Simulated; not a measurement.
**What other settings do to the phonons of SrO(001) slab, 2 layers**

Which inputs matter for the phonons of SrO(001) slab, 2 layers, and which break the run?

Main program and level: unnamed code; DFT PBEsol, scalar-relativistic, plane waves, PAW; PAW set soft_1.

## 1. The starting structure

The cell holds 4 atoms: 2 O and 2 Sr. Cell: a = 3.535 Å, b = 3.535 Å, c = 28.960 Å, α = 90.0°, β = 90.0°, γ = 90.0°. Vacuum lies along c.

## 2. Linear response at the zone centre

The cell comes from relaxations at this level that are not shown. The zone centre comes first: it holds the modes that light can see, as far as symmetry allows. The response to a homogeneous field gives the Born charges and the dielectric tensor.

input.yaml

```yaml
crystal:
  lattice:
    - [2.499899403, 2.499899403, 0.0]
    - [-2.499899403, 2.499899403, 0.0]
    - [0.0, 0.0, 28.95997136]
  atoms:
    - { symbol: O, position: [0.5, 0.5, 0.2288211402] }
    - { symbol: O, position: [0.0, 0.0, 0.3091628172] }
    - { symbol: Sr, position: [0.0, 0.0, 0.2250476243] }
    - { symbol: Sr, position: [0.5, 0.5, 0.3129363331] }
  periodic: [true, true, false]
kpoints:
  mp_grid: { grid: [8, 8, 1] }
hamiltonian:
  xc: pbesol
  pseudopotentials: { kind: paw, paw: { folder: soft_1 }, xc_functional: pbe }
scf:
  occupations: { method: fixed }
output:
  eigenvalues: true
phonons:
  method: dfpt
  dielectric: true
```

Launch:

```sh
$ dft run input.yaml --threads 8 --pin off --max-ram 16384MiB --backend cpu --events-out ev --progress --plain --runs-dir out
```

Numbers of over 12 decimals in the logs are rounded to 6 here.

The program printed:

```text
Warning: phonons.dielectric: true without phonons.rigid_motions: the static dielectric tensor ε⁰ will be withheld (ε∞, Z* and the rows of modes are given); for a crystal or a slab, whose only rigid motions are the translations, set phonons.rigid_motions: translations
Warning: crystal.symmetry: narrowed to the stabiliser of the run's FFT grids — unitary ops 16 → 8. A phonons.method: dfpt run fills in the rows of the dynamical matrix that it does not solve by its symmetry operations, which is exact only for operations that map its FFT grids onto themselves: filled in by any other, the frequencies could depend on the order in which like atoms are typed, or, by more than the grids' own error, on where the crystal sits among the grids' points. Excluded: 8 operations. The run can therefore solve more perturbations, solve them on more k-points, or both, and cost more. [rest of the remark cut]
Engine: dft, x86_64-unknown-linux-gnu
Pseudopotentials: kind: paw
Pseudopotential: O, paw, valence charge 6, recommended cutoff 420 eV (normal), soft_1/O.paw
Pseudopotential: Sr, paw, valence charge 10, recommended cutoff 420 eV (normal), soft_1/Sr.paw
Functional definition: PBEsol
  exchange = pbesol_x
  correlation = pbesol_c
Crystal: 4 atoms, lattice volume = 361.971 Å³
Basis set: ecut = 420 eV, 7013 PW (Γ), exchange–correlation on 48×48×400 points (8 copies of the dense FFT grid, shifted against one another)
Bands: 20, of which v1, the nominal top of the filled ones, is band 16 counted from 1 (15 counted from 0)
Symmetry: 16 space group operations
k-points: 21 of 64 (irreducible under 2 space group operations, time reversal used)
Non-local potential: O, projectors of the file, l = 0: 2, l = 1: 2, l = 2: 1
Non-local potential: Sr, projectors of the file, l = 0: 3, l = 1: 2, l = 2: 2
PAW form: soft (Blöchl's): semilocal exchange-correlation on the pseudo side does not see the compensation charge
PAW frozen core: O, regenerated for the run's functional, and the local potential with it (the file was generated under x = pbe(κ = 0.804, μ = 0.219515), c = pbe(β = 0.066725))
PAW frozen core: Sr, regenerated for the run's functional, and the local potential with it (the file was generated under x = pbe(κ = 0.804, μ = 0.219515), c = pbe(β = 0.066725))
PAW one-centre angular grid: O, 110 points (default); XC on 64 Gauss nodes
PAW one-centre angular grid: Sr, 110 points (default); XC on 64 Gauss nodes
Initial density: superposition of atomic densities (neutral atoms: chi_scale 0, normalization atom)
Initial wavefunctions: pseudopotential atomic-orbital guess
Functional: x = pbesol(κ = 0.804, μ = 0.123457), c = pbesol(β = 0.046)
SCF iter   1: F=—  HF=-8118.024199 eV  |F-HF|=—  |Δ(HF+E_count)|=         —  Δρ=6.27e-2  dr2=2.17e1  ethr=3.10e-3  ⟨swp⟩=12.0  Hψ=3125  notcnv=0  defer=53
preconditioner: auto → Resta (q_TF=auto, 1.821 Å⁻¹)  ε∞=1.4  [insulator: Δε(μ)=6.979 eV  Ē_g=16.338 eV  n_scr=28 (ndim 8)  ℏωp=10.3 eV  f_vac=0.709  ε∞_Penn≈1.4  vacuum switching on, ρ_ref=1.9e-2 e/Å³]
SCF iter   2: F=—  HF=-8113.617072 eV  |F-HF|=—  |Δ(HF+E_count)|=    4.41e0  Δρ=6.30e-2  dr2=1.01e1  ethr=3.10e-3  ⟨swp⟩=8.8  Hψ=2094  notcnv=0  defer=40
SCF iter   3: F=—  HF=-8111.709275 eV  |F-HF|=—  |Δ(HF+E_count)|=    1.91e0  Δρ=1.02e-2  dr2=9.18e-1  ethr=3.10e-3  ⟨swp⟩=4.6  Hψ=1316  notcnv=0  defer=41
SCF iter   4: F=—  HF=-8111.527313 eV  |F-HF|=—  |Δ(HF+E_count)|=   1.82e-1  Δρ=8.91e-3  dr2=3.37e-1  ethr=2.87e-3  ⟨swp⟩=5.8  Hψ=1360  notcnv=0  defer=39
SCF iter   5: F=—  HF=-8111.461145 eV  |F-HF|=—  |Δ(HF+E_count)|=   6.62e-2  Δρ=3.58e-3  dr2=5.38e-2  ethr=1.05e-3  ⟨swp⟩=2.1  Hψ=652  notcnv=0  defer=41
SCF iter   6: F=—  HF=-8111.452287 eV  |F-HF|=—  |Δ(HF+E_count)|=   8.86e-3  Δρ=3.71e-4  dr2=7.17e-4  ethr=1.68e-4  ⟨swp⟩=3.3  Hψ=831  notcnv=0  defer=41
SCF iter   7: F=—  HF=-8111.452202 eV  |F-HF|=—  |Δ(HF+E_count)|=   8.54e-5  Δρ=2.15e-4  dr2=1.99e-4  ethr=2.24e-6  ⟨swp⟩=4.3  Hψ=1098  notcnv=0  defer=42
SCF iter   8: F=—  HF=-8111.452156 eV  |F-HF|=—  |Δ(HF+E_count)|=   4.60e-5  Δρ=7.30e-5  dr2=1.57e-5  ethr=6.23e-7  ⟨swp⟩=2.6  Hψ=704  notcnv=0  defer=42
SCF iter   9: F=—  HF=-8111.452152 eV  |F-HF|=—  |Δ(HF+E_count)|=   4.10e-6  Δρ=2.49e-5  dr2=1.91e-6  ethr=4.92e-8  ⟨swp⟩=3.0  Hψ=891  notcnv=0  defer=42
SCF iter  10: F=—  HF=-8111.452102 eV  |F-HF|=—  |Δ(HF+E_count)|=   4.96e-5  Δρ=2.63e-6  dr2=4.94e-8  ethr=5.98e-9  ⟨swp⟩=3.3  Hψ=857  notcnv=0  defer=41
SCF iter  11: F=—  HF=-8111.452102 eV  |F-HF|=—  |Δ(HF+E_count)|=   1.39e-8  Δρ=6.35e-7  dr2=9.94e-10  ethr=1.54e-10  ⟨swp⟩=3.5  Hψ=982  notcnv=0  defer=41
SCF iter  12: F=—  HF=-8111.452102 eV  |F-HF|=—  |Δ(HF+E_count)|=  6.46e-11  Δρ=2.43e-7  dr2=2.21e-10  ethr=1.00e-12  ⟨swp⟩=25.9  Hψ=5903  notcnv=0
SCF iter  13: F=-8111.452102 eV  HF=-8111.452102 eV  |F-HF|=3.64e-12  |Δ(HF+E_count)|=  8.55e-11  Δρ=8.06e-8  dr2=1.71e-11  ethr=1.00e-12  ⟨swp⟩=10.2  Hψ=3011  notcnv=0
SCF 1 converged in 13 iterations: F = -8111.452102 eV  dr2 = 1.71e-11
  greatest PAW one-centre occupation: 0.987 electrons in one spin orbital (limit 2), on the Sr atom at site 3 (counted from 0), in its partial waves of l = 0
DFPT response loops at Γ: preconditioner auto → none (the input reference at scf.mixing.eps_inf says where Resta's filter doesn't serve); β = 0.50; Broyden in place of MSR1
── the response to a field inside a basis, on 8×8×1 k-points: an SCF that follows is theirs, and a resumed run solves both again ──
Bands: 17, of which v1, the nominal top of the filled ones, is band 16 counted from 1 (15 counted from 0)
k-points: 10 of 64 (irreducible under 8 space group operations)
Initial density: handed on by an earlier stage of this run
Initial wavefunctions: pseudopotential atomic-orbital guess (no wavefunctions were taken with the density)
Eigensolver: Dense (10 Hₖ)
SCF iter   1: F=—  HF=-8111.448683 eV  |F-HF|=—  |Δ(HF+E_count)|=         —  Δρ=9.85e-5  dr2=8.67e-6  ethr=1.00e-1
preconditioner: auto → Resta (q_TF=auto, 1.821 Å⁻¹)  ε∞=1.7  [insulator: Δε(μ)=2.304 eV  Ē_g=12.463 eV  n_scr=28 (ndim 8)  ℏωp=10.3 eV  f_vac=0.773  ε∞_Penn≈1.7  vacuum switching on, ρ_ref=1.1e-2 e/Å³]
SCF iter   2: F=—  HF=-8111.448684 eV  |F-HF|=—  |Δ(HF+E_count)|=   1.49e-6  Δρ=4.29e-5  dr2=4.51e-6  ethr=2.71e-8
SCF iter   3: F=—  HF=-8111.448685 eV  |F-HF|=—  |Δ(HF+E_count)|=   3.79e-7  Δρ=3.18e-5  dr2=1.58e-6  ethr=1.41e-8
SCF iter   4: F=-8111.448685 eV  HF=-8111.448685 eV  |F-HF|=7.72e-9  |Δ(HF+E_count)|=   2.43e-8  Δρ=2.11e-6  dr2=8.70e-9  ethr=4.93e-9
SCF 1 converged in 4 iterations: F = -8111.448685 eV  dr2 = 8.70e-9
DFPT response loops at Γ: mixed as the last ones told, above
SCF converged after 13 iterations
Free energy (F): -8111.452102 eV
Harris-Foulkes:  -8111.452102 eV  (|F-HF|=3.64e-12)
Internal energy: -8111.452102 eV  (E = F + TS)
E sigma→0 (E₀):  -8111.452102 eV
Fermi energy:    -3.316451 eV
--- Per-component energies (eV) ---
  E_band       = -478.996701
  E_kinetic    = 807.062049
  E_local      = -44261.269339  (includes V_loc(G=0)·N_el)
  E_nonlocal   = 573.729176
  E_hartree    = 21534.778234
  E_xc         = -492.589516
  E_vxc        = -497.017704  (∫ρ·V_xc dr)
  E_paw        = -5592.783647  (= ΣΔE_a)
  E_vpaw       = -171.058967  (= ΣTr[D̂ρ^β])
  E_aug_tail   = 0.001482  (compensation charges beyond the density's cutoff)
  E_ewald      = 19319.280187
  E_core_change = 0.339272  (= ΣΔE_core)
  E_smearing   = -0.000000  (= −TS)
  E_closure    = -0.000000  (closes the sum)
  Σ components = -8111.452102   (vs F -8111.452102, Δ=0.00e0)
--- Band table (eV; the first three rows and the last of 21) ---
  k-point 0: bands = [... 12 lower, -3.4514, -3.4514, -3.3165, -3.3165, -1.1520 (-1.1522°), -0.6234 (-0.6254°), 0.2899, 0.3581]
  k-point 1: bands = [... 12 lower, -3.6907, -3.6906, -3.6275, -3.5223, -0.9394 (-0.9396°), -0.4573 (-0.4591°), 0.5564, 0.7042]
  k-point 2: bands = [... 12 lower, -4.2130, -4.0251, -4.0097, -3.9734, -0.3796 (-0.3798°), 0.0385 (0.0371°), 1.1255, 1.2466]
  k-point 20: bands = [... 12 lower, -3.7830, -3.7830, -3.3919, -3.3919, 0.9257, 0.9257, 2.9960, 2.9960]
  ° read free of the cell's end (the report's vacuum.weakly_bound_levels)
--- Phonons (Γ-DFPT): 8 representative perturbations + reference, on 21 of 64 k-points (Σ response iterations 35) ---
  ASR residual: 2.252e-4 → 0.000e0 eV/Å²; symmetrization residual: 3.532e-6 eV/Å²
  The last average, over the group as it would stand without the narrowing to the FFT grids, took up to 6.789e-6 eV/Å² of the zone centre's force constants
  ASR residual per site (eV/Å²): 1.67e-4 2.05e-4 2.25e-4 2.24e-4
  Γ frequencies (cm⁻¹): 0.00 0.00 0.00 107.78 107.78 176.67 249.71 249.71 259.17 259.17 309.18 413.01
  ε∞ (high-frequency dielectric tensor):
        1.558154     0.000000     0.000000
        0.000000     1.558154     0.000000
        0.000000     0.000000     1.168550
  α∞ (the layer's polarisability for a field applied outside it; Å, Gaussian; ε∞ is over the cell's 28.960 Å):
        1.286301     0.000000     0.000000
        0.000000     1.286301     0.000000
        0.000000     0.000000     0.388434
  ε⁰ (static dielectric tensor): not given — the deck does not say what the cell's rigid motions are, and on a molecule in a box or a wire the rigid rotations would enter the sum over the modes at Γ. For a crystal or a slab, whose only rigid motions are the translations, set phonons.rigid_motions: translations.
  Born effective charges Z* (e; rows j = field, columns β = displacement):
    site 0:
        -2.51649   -0.00000   -0.00000
        -0.00000   -2.51649    0.00000
         0.00000    0.00000   -0.51090
    site 1:
        -2.51649    0.00000    0.00000
        -0.00000   -2.51649   -0.00000
        -0.00000   -0.00000   -0.51090
    site 2:
         2.51649   -0.00000    0.00000
         0.00000    2.51649   -0.00000
        -0.00000   -0.00000    0.51090
    site 3:
         2.51649   -0.00000   -0.00000
         0.00000    2.51649    0.00000
         0.00000   -0.00000    0.51090
  Z* charge neutrality: 9.048e-4 e pre-enforcement
  solved inside a basis spanned on kpoints, on 8×8×1 k-points, its susceptibility summed on 12×12×1: ε∞ is read to err by 3.1e-3, Z* by 1.2e-2 e (field_mesh: kpoints solves on kpoints); Z* is corrected for what the basis lacks
  optical modes at Γ without the LO–TO term, one row a degenerate level:
      ω (cm⁻¹)  modes    IR ((D/Å)²/amu)
        107.78      2             0.0000
        176.67      1             0.0000
        249.71      2            43.1973
        259.17      2             0.0000
        309.18      1             0.0000
        413.01      1             0.8902
```

Elapsed: 67 s, on 8 threads of Intel Xeon at 2.70GHz, shared host; peak memory 1.3 GiB.

Numbers from this step:

```
gap on the k-mesh                                       : 2.164 eV
sum-rule residual before enforcement                    : 2.25e-4 eV/Å²
miss of the charge sum rule                             : 9.05e-4 e
estimated error of the dielectric tensor                : 0.003091
estimated error of the Born charges                     : 0.01201 e
point group                                             : 4/mmm
area per atom                                           : 3.125 Å²
highest optical mode at the zone centre (no LO-TO term) : 413.0 cm⁻¹
lowest optical zone-centre mode                         : 107.8 cm⁻¹
largest Born charge (third of the trace)                : -1.848 e
```

Without the LO-TO term. Patterns of degenerate modes are one choice out of their space. The modes at Γ (shares of kinetic energy by element, %):

```csv
mode,frequency (cm⁻¹),symmetry,O %,Sr %
1,0.0,acoustic,15,85
2,0.0,acoustic,15,85
3,0.0,acoustic,15,85
4,107.8,Eg,8,92
5,107.8,Eg,8,92
6,176.7,A1g,2,98
7,249.7,Eu,85,15
8,249.7,Eu,85,15
9,259.2,Eg,92,8
10,259.2,Eg,92,8
11,309.2,A1g,98,2
12,413.0,A2u,85,15
```

Displacements in mode 4 (107.8 cm⁻¹), the largest set to 1:
```
O1   0.69  0.20  0.00
O2  -0.69 -0.20  0.00
Sr3  1.00  0.29  0.00
Sr4 -1.00 -0.29  0.00
```

Displacements in mode 12 (413.0 cm⁻¹), the largest set to 1:
```
O1   0.00  0.00  1.00
O2   0.00  0.00  1.00
Sr3  0.00  0.00 -0.18
Sr4  0.00  0.00 -0.18
```

Before it was imposed, the acoustic sum rule was missed by 2.3e-4 eV/Å² and the charge sum rule by 9.0e-4 e. Small misses are needed for a sound result but don't prove that mesh and cutoff are converged. The lowest optical mode is real, 108 cm⁻¹.

## 3. The dispersion

Stability and thermal properties need the whole zone. Linear response on a 4×4×1 q mesh gives force constants as far as a supercell of that size would.

Changes to input.yaml since step 2:

```diff
@@ -22,2 +22,7 @@
   method: dfpt
-  dielectric: true
+  dielectric: false
+  qmesh: [4, 4, 1]
+  temperatures: { t_max: 1000, t_step: 50 }
+  qpath:
+    path: [[0.0, 0.0, 0.0], [0.0, 0.5, 0.0], [0.5, 0.5, 0.0], [0.0, 0.0, 0.0]]
+    npoints: 10
```

The program printed:

```text
[...]
Crystal: 4 atoms, lattice volume = 361.971 Å³
Basis set: ecut = 420 eV, 7013 PW (Γ), exchange–correlation on 48×48×400 points (8 copies of the dense FFT grid, shifted against one another)
Bands: 20, of which v1, the nominal top of the filled ones, is band 16 counted from 1 (15 counted from 0)
Symmetry: 16 space group operations
k-points: 15 of 64 (irreducible under 8 space group operations)
[...]
SCF iter   1: F=—  HF=-8118.024967 eV  |F-HF|=—  |Δ(HF+E_count)|=         —  Δρ=6.27e-2  dr2=2.17e1  ethr=3.10e-3  ⟨swp⟩=12.2  Hψ=2315  notcnv=0  defer=35
[...]
SCF iter  13: F=-8111.452102 eV  HF=-8111.452102 eV  |F-HF|=9.09e-12  |Δ(HF+E_count)|=  1.09e-11  Δρ=3.24e-8  dr2=2.39e-12  ethr=1.00e-12  ⟨swp⟩=22.9  Hψ=3673  notcnv=0
SCF 1 converged in 13 iterations: F = -8111.452102 eV  dr2 = 2.39e-12
[...]
NSCF: frozen V_eff on 15 k-points
[...]
DFPT response loops at q = (0, 0, 0) (fractional): preconditioner auto → none (the input reference at scf.mixing.eps_inf says where Resta's filter doesn't serve); β = 0.50; Broyden in place of MSR1
[...]
SCF converged after 13 iterations
Free energy (F): -8111.452102 eV
[...]
Internal energy: -8111.452102 eV  (E = F + TS)
E sigma→0 (E₀):  -8111.452102 eV
Fermi energy:    -3.316452 eV
[...]
--- Band table (eV; the first three rows and the last of 15) ---
  k-point 0: bands = [... 12 lower, -3.4514, -3.4514, -3.3165, -3.3165, -1.1520 (-1.1522°), -0.6234 (-0.6254°), 0.2899, 0.3581]
  k-point 1: bands = [... 12 lower, -3.6907, -3.6906, -3.6275, -3.5223, -0.9394 (-0.9396°), -0.4573 (-0.4591°), 0.5564, 0.7042]
  k-point 2: bands = [... 12 lower, -4.2130, -4.0251, -4.0097, -3.9734, -0.3796 (-0.3798°), 0.0385 (0.0371°), 1.1255, 1.2466]
  k-point 14: bands = [... 12 lower, -3.7830, -3.7830, -3.3919, -3.3919, 0.9257, 0.9257, 2.9960, 2.9960]
  ° read free of the cell's end (the report's vacuum.weakly_bound_levels)
--- Phonons (Γ-DFPT): 8 representative perturbations + reference (Σ response iterations 37) ---
  ASR residual: 1.229e-4 → 0.000e0 eV/Å²; symmetrization residual: 1.763e-6 eV/Å²
[...]
ASR residual per site (eV/Å²): 4.24e-5 8.07e-5 1.22e-4 1.23e-4
[...]
--- Phonons (arbitrary-q DFPT): 6 irreducible q on the 4×4×1 mesh ---
  q = [0.0000, 0.0000, 0.0000] (star 1, of the zone-centre solve; hermiticity 3.70e-7, symmetrization 2.40e-14, taken by the last average 6.89e-7): 0.00 0.00 0.00 107.78 107.78 176.67 249.71 249.71 259.17 259.17 309.18 413.01
  q = [0.0000, 0.2500, 0.0000] (star 4, 8 solved perturbations in 416 linear systems a pass and spin channel, the states on 64 of 64 k-point pairs; hermiticity 3.27e-7, symmetrization 2.05e-10, taken by the last average 9.19e-7): 50.41 76.36 115.09 125.54 173.28 176.27 264.04 276.57 282.37 284.03 413.80 450.58
[...]
q = [0.2500, 0.2500, 0.0000] (star 4, 12 solved perturbations on 36 of 64 k-point pairs; hermiticity 2.72e-7, symmetrization 2.17e-10, taken by the last average 6.86e-7): 64.36 107.38 135.84 159.48 163.88 181.05 261.33 268.56 273.03 295.26 391.22 420.48
[...]
sum rule: each row above includes the acoustic sum rule's correction from the zone centre's row sums; it moved no ω² by more than (1.17 cm⁻¹)²
  mesh force constants: q→R imaginary residual 2.21e-18; ASR residual 1.229e-4 → 0.000e0 eV/Å²; symmetrization residual 2.665e-15 eV/Å²
  interpolated dispersion: 31 rows × 12 modes
  density of states and harmonic sums: on the 20×20×1 q-mesh, interpolated from the force constants of a 4×4×1 supercell (no non-analytic term)
  largest difference from the sums on the solved wave vectors: F 4.63e-2 eV, S 6.00e-5 and C_V 1.38e-5 eV/K
  zero-point energy: 0.167631 eV/cell   skipped modes (ω ≤ 0): 5, of them read as no rigid motion or as one in doubt: 2 (2.000e-2 modes/cell left out, lowest -3.73 cm⁻¹)   left out of the sums: 2.29e-3 of the cell's modes: C_V's classical limit lies that fraction below 3 k_B per atom; for a crystal, a wire or a layer, F and S can be off by more, and a phonons.interpolated_qmesh denser along its periods is the remedy for the sampling
```

It took 5 min on 8 threads; peak memory 1.7 GiB.

This step gave:

- sum-rule residual before enforcement: 1.23e-4 eV/Å²
- lowest frequency on the path: -3.731 cm⁻¹
- highest frequency on the path or at a solved wavevector: 474.6 cm⁻¹
- mean frequency: 225.7 cm⁻¹
- lowest mode on the q mesh (acoustic modes at Γ apart): 50.41 cm⁻¹
- zero-point energy per atom: 41.91 meV
- heat capacity at 300 K: 22.23 J/(mol atoms K)
- vibrational entropy at 300 K: 27.84 J/(mol atoms K)
- edges of the widest gap between branches, on path and mesh: 214.1, 248.7 cm⁻¹

Frequencies (cm⁻¹) solved at each irreducible wavevector; negative means imaginary. Frequencies by wavevector, by row:

```csv
q in reciprocal lattice units,star,mode 1,mode 2,mode 3,mode 4,mode 10,mode 11,mode 12
0 0 0,1,0,0,0,107.8,259.2,309.2,413
0 0.25 0,4,50.4,76.4,115.1,125.5,284,413.8,450.6
0 -0.5 0,2,108,108,110.8,110.8,303.4,438.9,438.9
0.25 0.25 0,4,64.4,107.4,135.8,159.5,295.3,391.2,420.5
0.25 -0.5 0,4,105.6,105.6,141,141,299.3,383.4,383.4
-0.5 -0.5 0,1,105.1,105.1,148.5,148.5,280.3,316.2,316.2
```

Symmetry leaves 6 wavevectors to solve. The lowest mode among them, the acoustic zeros apart, lies at q = (0, 0.25, 0) and is real, 50.4 cm⁻¹.

(Continued in part 2 of 2.)

[Logs are printed without paths, hosts, clocks, repeated set-up lines and the standing remarks that a program may print on its own settings, such as how far it seeks lower states.]

[Hosts, paths, dates, database ids (printed as entryN), source tags and the programs' standing remarks are cut or masked in the printed files.]
